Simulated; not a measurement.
# 1T-PtSSe monolayer in a perpendicular field

Wanted: the out-of-plane response of the 1T-PtSSe monolayer. A positive field points along +c.

Calculated with an electronic-structure code; plane-wave DFT, PBE-D3(BJ), built-in PAW.

**1. Set-up**

The cell holds 3 atoms: 1 Se, 1 Pt and 1 S. Its edges and angles: a = 3.660 Å, b = 3.660 Å, c = 35.222 Å, α = 90.0°, β = 90.0°, γ = 120.0°. Vacuum lies along c.

**2. Relaxing the slab**

The starting cell is a guess, so the in-plane lattice and the atoms are relaxed first, with the slab cut off from its images along the normal.

Contents of input.yaml:

```yaml
crystal:
  lattice:
    - [3.66, 0.0, 0.0]
    - [-1.83, 3.1696529779, 0.0]
    - [0.0, 0.0, 35.2224076465]
  atoms:
    - { symbol: Se, position: [0.6666666667, 0.3333333333, 0.4698713434] }
    - { symbol: Pt, position: [0.0, 0.0, 0.5047349583] }
    - { symbol: S, position: [0.3333333333, 0.6666666667, 0.5301286566] }
  periodic: [true, true, false]
kpoints:
  mp_grid: { grid: [12, 12, 1] }
hamiltonian:
  xc: pbe
  dispersion: d3bj
scf:
  occupations: { method: fermi_dirac, width: 0.05 }
  convergence: { dr2_threshold: 1.0e-09 }
relax:
  f_tol: 0.004
  max_steps: 90
  cell: {}
output:
  write_potential: true
  write_density: true
  volumetric_format: npy
```

Command:

```
$ dft run input.yaml --threads 2 --pin off --max-ram 3072MiB --backend cpu --events-out ev --progress --plain --runs-dir out
```

Numbers of over 12 decimals in the logs are rounded to 6 here.

What it wrote:

```text
Warning: relax.cell: scf.convergence.dr2_threshold = 1e-9 eV is looser than the 2.041472275e-10 eV advised for a relaxation that steers and ends on the stress (1e-10 eV for each atom of the cell: 3, times the square of relax.cell.stress_2d_tol = 0.05 N/m over 12.1 Å (the atoms' height at the walk's start and 5 Å past either face), 4.125e-2 GPa, over a crystal's default 0.05). What an SCF threshold leaves in a stress goes as its square root, and in the free energy as the threshold itself, and one threshold admits the most on a small cell: [figures from the program's tests cut] Set scf.convergence.dr2_threshold to 2.041472275e-10 eV or tighter. [rest of the remark cut]
Engine: dft, x86_64-unknown-linux-gnu
Pseudopotentials: kind: paw
Pseudopotential: Se, paw, valence charge 16, recommended cutoff 420 eV (normal), Se.paw
Pseudopotential: Pt, paw, valence charge 18, recommended cutoff 420 eV (normal), Pt.paw
Pseudopotential: S, paw, valence charge 6, recommended cutoff 420 eV (normal), S.paw
Functional definition: PBE
  parameter kappa = 0.804
  parameter beta = 0.066725
  exchange = pbe_x(kappa = kappa, mu = beta*pi^2/3)
  correlation = pbe_c(beta = beta)
Crystal: 3 atoms, lattice volume = 408.613 Å³
Basis set: ecut = 420 eV, 7905 PW (Γ), exchange–correlation on 50×50×480 points (8 copies of the dense FFT grid, shifted against one another)
Bands: 24, of which v1, the nominal top of the filled ones, is band 20 counted from 1 (19 counted from 0)
Symmetry: 6 space group operations
Space group: P3m1 (ITA 156), of the structure as read, at distance tolerance 7.4e-5 Å
k-points: 19 of 144 (time reversal used)
Non-local potential: Se, projectors of the file, l = 0: 2, l = 1: 2, l = 2: 3, l = 3: 1
Non-local potential: Pt, projectors of the file, l = 0: 3, l = 1: 2, l = 2: 2, l = 3: 1
Non-local potential: S, projectors of the file, l = 0: 2, l = 1: 2, l = 2: 2
PAW form: soft (Blöchl's): semilocal exchange-correlation on the pseudo side does not see the compensation charge
PAW one-centre angular grid: Se, 590 points (default); XC on 64 Gauss nodes
PAW one-centre angular grid: Pt, 590 points (default); XC on 64 Gauss nodes
PAW one-centre angular grid: S, 110 points (default); XC on 64 Gauss nodes
Initial density: superposition of atomic densities (neutral atoms: chi_scale 0, normalization atom), corrected by the library's trained network
Initial wavefunctions: pseudopotential atomic-orbital guess
Functional: x = pbe(κ = 0.804, μ = 0.219515), c = pbe(β = 0.066725)
SCF iter   1: F=—  HF=-18895.484884 eV  |F-HF|=—  |Δ(HF+E_count)|=         —  Δρ=1.95e-3  dr2=2.99e-2  ethr=1.77e-3  ⟨swp⟩=14.8  Hψ=3785  notcnv=0
preconditioner: auto → Resta (q_TF=auto, 1.852 Å⁻¹)  ε∞=1.8  [insulator: Δε(μ)=1.067 eV  Ē_g=9.689 eV  σ=0.050 eV  W_gap=1.00  n_scr=20 (ndim 8)  ℏωp=8.6 eV  f_vac=0.830  D(μ)=0.00/eV (n_scr^D=0)  ε∞_Penn≈1.8  vacuum switching on, ρ_ref=6.8e-3 e/Å³]
SCF iter   2: F=—  HF=-18895.482458 eV  |F-HF|=—  |Δ(HF+E_count)|=   2.43e-3  Δρ=1.32e-3  dr2=3.08e-2  ethr=7.46e-5  ⟨swp⟩=4.0  Hψ=1167  notcnv=0
SCF iter   3: F=—  HF=-18895.480626 eV  |F-HF|=—  |Δ(HF+E_count)|=   1.83e-3  Δρ=7.62e-4  dr2=1.35e-2  ethr=7.46e-5  ⟨swp⟩=3.5  Hψ=855  notcnv=0
SCF iter   4: F=—  HF=-18895.479568 eV  |F-HF|=—  |Δ(HF+E_count)|=   1.06e-3  Δρ=4.01e-4  dr2=2.51e-3  ethr=3.37e-5  ⟨swp⟩=2.4  Hψ=595  notcnv=0
SCF iter   5: F=—  HF=-18895.479439 eV  |F-HF|=—  |Δ(HF+E_count)|=   1.29e-4  Δρ=1.28e-4  dr2=8.20e-5  ethr=6.27e-6  ⟨swp⟩=3.0  Hψ=727  notcnv=0
SCF iter   6: F=—  HF=-18895.479471 eV  |F-HF|=—  |Δ(HF+E_count)|=   3.23e-5  Δρ=3.96e-5  dr2=3.81e-6  ethr=2.05e-7  ⟨swp⟩=3.3  Hψ=1003  notcnv=0
SCF iter   7: F=—  HF=-18895.479529 eV  |F-HF|=—  |Δ(HF+E_count)|=   5.80e-5  Δρ=1.16e-5  dr2=6.25e-7  ethr=9.53e-9  ⟨swp⟩=3.2  Hψ=1012  notcnv=0
SCF iter   8: F=—  HF=-18895.479530 eV  |F-HF|=—  |Δ(HF+E_count)|=   3.75e-7  Δρ=2.87e-6  dr2=5.51e-8  ethr=1.56e-9  ⟨swp⟩=3.3  Hψ=975  notcnv=0
SCF iter   9: F=—  HF=-18895.479530 eV  |F-HF|=—  |Δ(HF+E_count)|=   2.95e-8  Δρ=8.55e-7  dr2=2.74e-9  ethr=1.38e-10  ⟨swp⟩=3.6  Hψ=954  notcnv=0
SCF iter  10: F=-18895.479530 eV  HF=-18895.479530 eV  |F-HF|=2.07e-9  |Δ(HF+E_count)|=   8.69e-9  Δρ=2.20e-7  dr2=2.17e-10  ethr=2.50e-12  ⟨swp⟩=12.7  Hψ=3708  notcnv=0
SCF 1 converged in 10 iterations: F = -18895.479530 eV  dr2 = 2.17e-10
  greatest PAW one-centre occupation: 1.000 electrons in one spin orbital (limit 2), on the Pt atom at site 1 (counted from 0), in its partial waves of l = 0
relax step   1: F+E_penalty+E_count = -18895.47952964 eV  Δ(F+E_penalty+E_count) = +0.000e0 eV  max|allowed force component| = 3.563e0 eV/Å  Δτ_max = 0.0000 Å  P = +7.916 N/m  Ω = 408.613 Å³  fix = [c, alpha, beta]  reactions: c +0.000 N/m  (10 SCF iters, accepted)
Crystal: 3 atoms, lattice volume = 410.883 Å³
Basis set: ecut = 420 eV, 8013 PW (Γ), exchange–correlation on 50×50×480 points (8 copies of the dense FFT grid, shifted against one another)
Initial density: handed on by an earlier stage of this run
Initial wavefunctions: those handed on with the density
iter 1 solved again at ethr=2.41e-4 eV; its pass at ethr=3.10e-3 eV (dr2=9.65e-2 eV) is discarded
SCF iter   1: F=—  HF=-18896.097169 eV  |F-HF|=—  |Δ(HF+E_count)|=         —  Δρ=6.48e-3  dr2=9.77e-2  ethr=2.41e-4  ⟨swp⟩=2.4  Hψ=3466  notcnv=0
preconditioner: auto → Resta (q_TF=auto, 1.850 Å⁻¹)  ε∞=1.9  [insulator: Δε(μ)=1.368 eV  Ē_g=9.029 eV  σ=0.050 eV  W_gap=1.00  n_scr=20 (ndim 8)  ℏωp=8.6 eV  f_vac=0.821  D(μ)=0.00/eV (n_scr^D=0)  ε∞_Penn≈1.9  vacuum switching on, ρ_ref=5.9e-3 e/Å³]
SCF iter   2: F=—  HF=-18896.094686 eV  |F-HF|=—  |Δ(HF+E_count)|=   2.48e-3  Δρ=3.87e-3  dr2=1.62e-1  ethr=2.41e-4  ⟨swp⟩=3.9  Hψ=974  notcnv=0
SCF iter   3: F=—  HF=-18896.088250 eV  |F-HF|=—  |Δ(HF+E_count)|=   6.44e-3  Δρ=2.84e-3  dr2=9.66e-2  ethr=2.41e-4  ⟨swp⟩=4.4  Hψ=970  notcnv=0
SCF iter   4: F=—  HF=-18896.081227 eV  |F-HF|=—  |Δ(HF+E_count)|=   7.02e-3  Δρ=1.36e-3  dr2=1.25e-2  ethr=2.41e-4  ⟨swp⟩=2.7  Hψ=784  notcnv=0
SCF iter   5: F=—  HF=-18896.080477 eV  |F-HF|=—  |Δ(HF+E_count)|=   7.50e-4  Δρ=5.00e-4  dr2=6.91e-4  ethr=3.13e-5  ⟨swp⟩=2.3  Hψ=690  notcnv=0
SCF iter   6: F=—  HF=-18896.080614 eV  |F-HF|=—  |Δ(HF+E_count)|=   1.36e-4  Δρ=2.34e-4  dr2=3.56e-4  ethr=1.73e-6  ⟨swp⟩=2.8  Hψ=935  notcnv=0
SCF iter   7: F=—  HF=-18896.080557 eV  |F-HF|=—  |Δ(HF+E_count)|=   5.66e-5  Δρ=7.02e-5  dr2=2.54e-5  ethr=8.90e-7  ⟨swp⟩=2.5  Hψ=672  notcnv=0
SCF iter   8: F=—  HF=-18896.080514 eV  |F-HF|=—  |Δ(HF+E_count)|=   4.34e-5  Δρ=2.73e-5  dr2=3.99e-6  ethr=6.34e-8  ⟨swp⟩=3.0  Hψ=1011  notcnv=0
[...]
SCF iter   2: F=—  HF=-18896.107470 eV  |F-HF|=—  |Δ(HF+E_count)|=   8.30e-4  Δρ=1.02e-3  dr2=2.23e-3  ethr=1.57e-5  ⟨swp⟩=2.5  Hψ=662  notcnv=0
SCF iter   3: F=—  HF=-18896.107851 eV  |F-HF|=—  |Δ(HF+E_count)|=   3.81e-4  Δρ=6.58e-4  dr2=6.27e-3  ethr=5.58e-6  ⟨swp⟩=3.1  Hψ=850  notcnv=0  recentre
SCF iter   4: F=—  HF=-18896.107473 eV  |F-HF|=—  |Δ(HF+E_count)|=   3.78e-4  Δρ=3.00e-4  dr2=1.91e-3  ethr=5.58e-6  ⟨swp⟩=2.5  Hψ=650  notcnv=0
SCF iter   5: F=—  HF=-18896.107309 eV  |F-HF|=—  |Δ(HF+E_count)|=   1.63e-4  Δρ=9.23e-5  dr2=1.99e-5  ethr=4.76e-6  ⟨swp⟩=1.7  Hψ=550  notcnv=0
SCF iter   6: F=—  HF=-18896.107367 eV  |F-HF|=—  |Δ(HF+E_count)|=   5.81e-5  Δρ=3.92e-5  dr2=1.35e-5  ethr=4.98e-8  ⟨swp⟩=3.3  Hψ=983  notcnv=0
SCF iter   7: F=—  HF=-18896.107370 eV  |F-HF|=—  |Δ(HF+E_count)|=   2.69e-6  Δρ=7.76e-6  dr2=2.23e-7  ethr=3.37e-8  ⟨swp⟩=3.1  Hψ=801  notcnv=0
SCF iter   8: F=—  HF=-18896.107434 eV  |F-HF|=—  |Δ(HF+E_count)|=   6.37e-5  Δρ=3.21e-6  dr2=5.59e-8  ethr=5.57e-10  ⟨swp⟩=3.4  Hψ=961  notcnv=0
SCF iter   9: F=—  HF=-18896.107434 eV  |F-HF|=—  |Δ(HF+E_count)|=   1.46e-8  Δρ=5.97e-7  dr2=3.64e-9  ethr=1.40e-10  ⟨swp⟩=2.8  Hψ=851  notcnv=0
SCF iter  10: F=-18896.107434 eV  HF=-18896.107434 eV  |F-HF|=6.55e-10  |Δ(HF+E_count)|=  9.09e-10  Δρ=1.80e-7  dr2=2.05e-10  ethr=2.50e-12  ⟨swp⟩=11.8  Hψ=3491  notcnv=0
SCF 3 converged in 10 iterations: F = -18896.107434 eV  dr2 = 2.05e-10
relax step   3: F+E_penalty+E_count = -18896.10743376 eV  Δ(F+E_penalty+E_count) = -2.685e-2 eV  max|allowed force component| = 6.083e-2 eV/Å  Δτ_max = 0.0602 Å  P = -0.394 N/m  Ω = 402.404 Å³  energy of the carried Pulay correction = +2.112e-4 eV  fix = [c, alpha, beta]  reactions: c -0.000 N/m  (10 SCF iters, accepted)
[...]
relax step   4: F+E_penalty+E_count = -18896.10813755 eV  Δ(F+E_penalty+E_count) = -7.038e-4 eV  max|allowed force component| = 1.831e-2 eV/Å  Δτ_max = 0.0029 Å  P = -0.123 N/m  Ω = 400.778 Å³  energy of the carried Pulay correction = +2.671e-4 eV  fix = [c, alpha, beta]  reactions: c -0.000 N/m  (8 SCF iters, accepted)
[...]
relax step   5: F+E_penalty+E_count = -18896.10821962 eV  Δ(F+E_penalty+E_count) = -8.207e-5 eV  max|allowed force component| = 2.830e-3 eV/Å  Δτ_max = 0.0000 Å  P = -0.001 N/m  Ω = 400.216 Å³  energy of the carried Pulay correction = +2.864e-4 eV  fix = [c, alpha, beta]  reactions: c -0.000 N/m  (8 SCF iters, accepted)
Initial wavefunctions: pseudopotential atomic-orbital guess (no wavefunctions were taken with the density)
iter 1 solved again at ethr=6.47e-7 eV; its pass at ethr=3.10e-3 eV (dr2=2.59e-4 eV) is discarded
SCF iter   1: F=—  HF=-18896.107859 eV  |F-HF|=—  |Δ(HF+E_count)|=         —  Δρ=1.45e-5  dr2=1.44e-7  ethr=6.47e-7  ⟨swp⟩=5.2  Hψ=5180  notcnv=0
eigensolver tolerance schedule: the retry pair's looser diagonalisation over-reported the residual by 1789.66 of it (diagonalisation noise at 0.60 of the residual, at the tolerance the schedule requests for it); recorded, not acted on — ethr = c·dr2/N_el stays at c = 1.0e-1
preconditioner: auto → Resta (q_TF=auto, 1.859 Å⁻¹)  ε∞=1.9  [insulator: Δε(μ)=1.552 eV  Ē_g=8.991 eV  σ=0.050 eV  W_gap=1.00  n_scr=20 (ndim 8)  ℏωp=8.7 eV  f_vac=0.819  D(μ)=0.00/eV (n_scr^D=0)  ε∞_Penn≈1.9  vacuum switching on, ρ_ref=5.9e-3 e/Å³]
SCF iter   2: F=—  HF=-18896.107981 eV  |F-HF|=—  |Δ(HF+E_count)|=   1.22e-4  Δρ=7.53e-6  dr2=4.01e-8  ethr=3.61e-10  ⟨swp⟩=4.9  Hψ=1546  notcnv=0
SCF iter   3: F=—  HF=-18896.107981 eV  |F-HF|=—  |Δ(HF+E_count)|=   2.98e-8  Δρ=2.62e-6  dr2=1.26e-7  ethr=1.00e-10  ⟨swp⟩=2.8  Hψ=939  notcnv=0  recentre
SCF iter   4: F=—  HF=-18896.107981 eV  |F-HF|=—  |Δ(HF+E_count)|=   7.98e-9  Δρ=1.26e-6  dr2=3.88e-8  ethr=1.00e-10  ⟨swp⟩=2.9  Hψ=712  notcnv=0
SCF iter   5: F=—  HF=-18896.107981 eV  |F-HF|=—  |Δ(HF+E_count)|=   2.42e-9  Δρ=5.40e-7  dr2=1.09e-9  ethr=2.50e-12  ⟨swp⟩=15.3  Hψ=4186  notcnv=0
SCF iter   6: F=-18896.107981 eV  HF=-18896.107981 eV  |F-HF|=5.31e-10  |Δ(HF+E_count)|=  2.98e-10  Δρ=2.39e-7  dr2=5.66e-11  ethr=2.50e-12  ⟨swp⟩=9.2  Hψ=2754  notcnv=0
SCF 6 converged in 6 iterations: F = -18896.107981 eV  dr2 = 5.66e-11
relax step   6: F+E_penalty+E_count = -18896.10798100 eV  Δ(F+E_penalty+E_count) = +2.386e-4 eV  max|allowed force component| = 2.799e-3 eV/Å  Δτ_max = 0.0000 Å  P = -0.004 N/m  Ω = 400.216 Å³  fix = [c, alpha, beta]  reactions: c -0.000 N/m  stress off target by 3.97e-3 N/m on what of the cell is left free  SCF on the basis re-selected at this cell (its energy is not comparable with the rows above)  (6 SCF iters)
basis re-selected at this cell: Δ(F+E_penalty+E_count) = +2.386e-4 eV, ΔP = -0.003 N/m vs the last step (what re-selecting the basis moved, of the pressure what is left beyond the Pulay correction that the steps carried, after the strain that the cell walked since its last selection, with what the two solves' SCF thresholds leave and, on support functions, any second-order correction that the steps lacked; it is no m [...]
WARN: The output density's exchange-correlation potential varies sharply where the density is thin. Do not read a vacuum level from v_tot or v_xc, or from such a field of the output density. On a cell that repeats whose density bears no net charge and no dipole along the vacuum's axis use v_es (v_loc + v_h of the components); under efield.dipole_correction with no amplitude use v_es + v_field, which holds any externa [...]
SCF converged after 6 iterations
Free energy (F): -18896.107981 eV
Harris-Foulkes:  -18896.107981 eV  (|F-HF|=5.31e-10)
Internal energy: -18896.107981 eV  (E = F + TS)
E sigma→0 (E₀):  -18896.107981 eV
Entropy (-TS):   -0.000000 eV (-0.000 meV/atom)
Fermi energy:    -5.167530 eV
--- Per-component energies (eV) ---
  E_band       = -1330.008205
  E_kinetic    = 861.360802
  E_local      = -101683.947473  (includes V_loc(G=0)·N_el)
  E_nonlocal   = -367.983422
  E_hartree    = 50211.756095
  E_xc         = -462.671889
  E_vxc        = -487.865348  (∫ρ·V_xc dr)
  E_paw        = -11965.659134  (= ΣΔE_a)
  E_vpaw       = -75.084819  (= ΣTr[D̂ρ^β])
  E_aug_tail   = -0.000391  (compensation charges beyond the density's cutoff)
  E_ewald      = 44511.900004
  E_disp       = -0.862572  (pairwise vdW)
  E_smearing   = -0.000000  (= −TS)
  E_closure    = -0.000000  (closes the sum)
  Σ components = -18896.107981   (vs F -18896.107981, Δ=0.00e0)
--- Forces (eV/Å), atoms counted from 1 ---
  atom   1  Se     0.00000000    -0.00000000    -0.00129227
  atom   2  Pt     0.00000000     0.00000000     0.00279859
  atom   3  S     -0.00000000     0.00000000    -0.00150657
  max |Σ_I F_I| component: 2.52e-7 eV/Å
--- 2D stress c σ (N/m, compression-positive) ---
       -0.003967      -0.000000      -0.000000
        0.000000      -0.003967       0.000000
       -0.000000       0.000000      -0.000000
  P = ½ c Tr σ = -0.0040 N/m
--- Band table (eV; the first three rows and the last of 19) ---
  k-point 0: bands = [... 16 lower, -7.1983, -6.5768, -6.0826, -6.0826, -2.8811, -2.8811, -1.2028, -0.3591]
  k-point 1: bands = [... 16 lower, -7.4075, -6.5697, -6.0610, -6.0114, -3.3516, -2.9983, -1.0033, -0.1931]
  k-point 2: bands = [... 16 lower, -7.8625, -6.4193, -6.0892, -5.9833, -4.1508, -3.2149, -0.5559, 0.1988]
  k-point 18: bands = [... 16 lower, -8.6358, -8.1490, -6.9693, -6.7056, -4.2887, -3.7910, 0.3960, 2.4205]
  the weakly bound empty levels are not read free of the cell's end (no_gap_told)
--- Relaxed structure (5 steps of the walk, 5 accepted, 1 SCFs on fresh bases) ---
  F+E_penalty+E_count = -18896.10798100 eV   max|allowed force component| = 2.799e-3 eV/Å   (the final SCF, on the basis selected at the relaxed cell)
  cell:  # Å, volume = 400.2163 Å³
    - [3.622201, 0, 0]
    - [-1.811101, 3.136918, 0]
    - [0, 0, 35.2224076465]
  atoms:
    - { symbol: Se, position: [0.666667, 0.333333, 0.464428] }
    - { symbol: Pt, position: [-2.704126307271117e-18, -7.726075163631724e-19, 0.502856] }
    - { symbol: S, position: [0.333333, 0.666667, 0.537451] }
```

Elapsed: 2.6 min, on 2 threads of Intel Xeon at 2.50GHz (Skylake/Cascade Lake), shared host; peak memory 0.67 GiB; 4 min of CPU time.

Step by step:

```tsv
step	energy less that of the first step (eV)	largest force component (eV/Å)	volume (Å³)
1	0.0000	3.5628	408.61
2	-0.6011	0.5601	410.88
3	-0.6279	0.0608	402.40
4	-0.6286	0.0183	400.78
5	-0.6287	0.0028	400.22
6*	-0.6285	0.0028	400.22
```

Relaxation steps marked * repeat the geometry before them on a plane-wave basis chosen anew for their cell, so energy and pressure can jump there.

Forces are held to the 6 operations that the run works with; a distortion that breaks them can't arise in this run.

```tsv
cell as run	before	after	change
a (Å)	3.660	3.622	-1.0 %
b (Å)	3.660	3.622	-1.0 %
```

The atoms that moved most (Å, along periodic axes as changes of fractional coordinates times the final cell, across vacuum about the mean position):

```tsv
atom	dx	dy	dz	length
S3	0.000	0.000	0.258	0.258
Se1	0.000	0.000	-0.192	0.192
Pt2	0.000	0.000	-0.066	0.066
```

Final coordinates:

```
Se Pt S
1.0
     3.62220    0.00000    0.00000
    -1.81110    3.13692    0.00000
     0.00000    0.00000   35.22241
Se Pt S
1 1 1
Direct
  0.66667 0.33333 0.46443
  0.00000 0.00000 0.50286
  0.33333 0.66667 0.53745
```

The lattice constant a goes from 3.660 to 3.622 Å.

[end of part 1 of 2]

[Logs are printed without paths, hosts, clocks, repeated set-up lines and the standing remarks that a program may print on its own settings, such as how far it seeks lower states.]

[Hosts, paths, dates, database ids (printed as entryN), source tags and the programs' standing remarks are cut or masked in the printed files.]

[Maps of the electrostatic potential energy from the program leave out the sawtooth potential of an applied field or a dipole correction, so their vacuum need not be flat; planar profiles and work functions include it.]
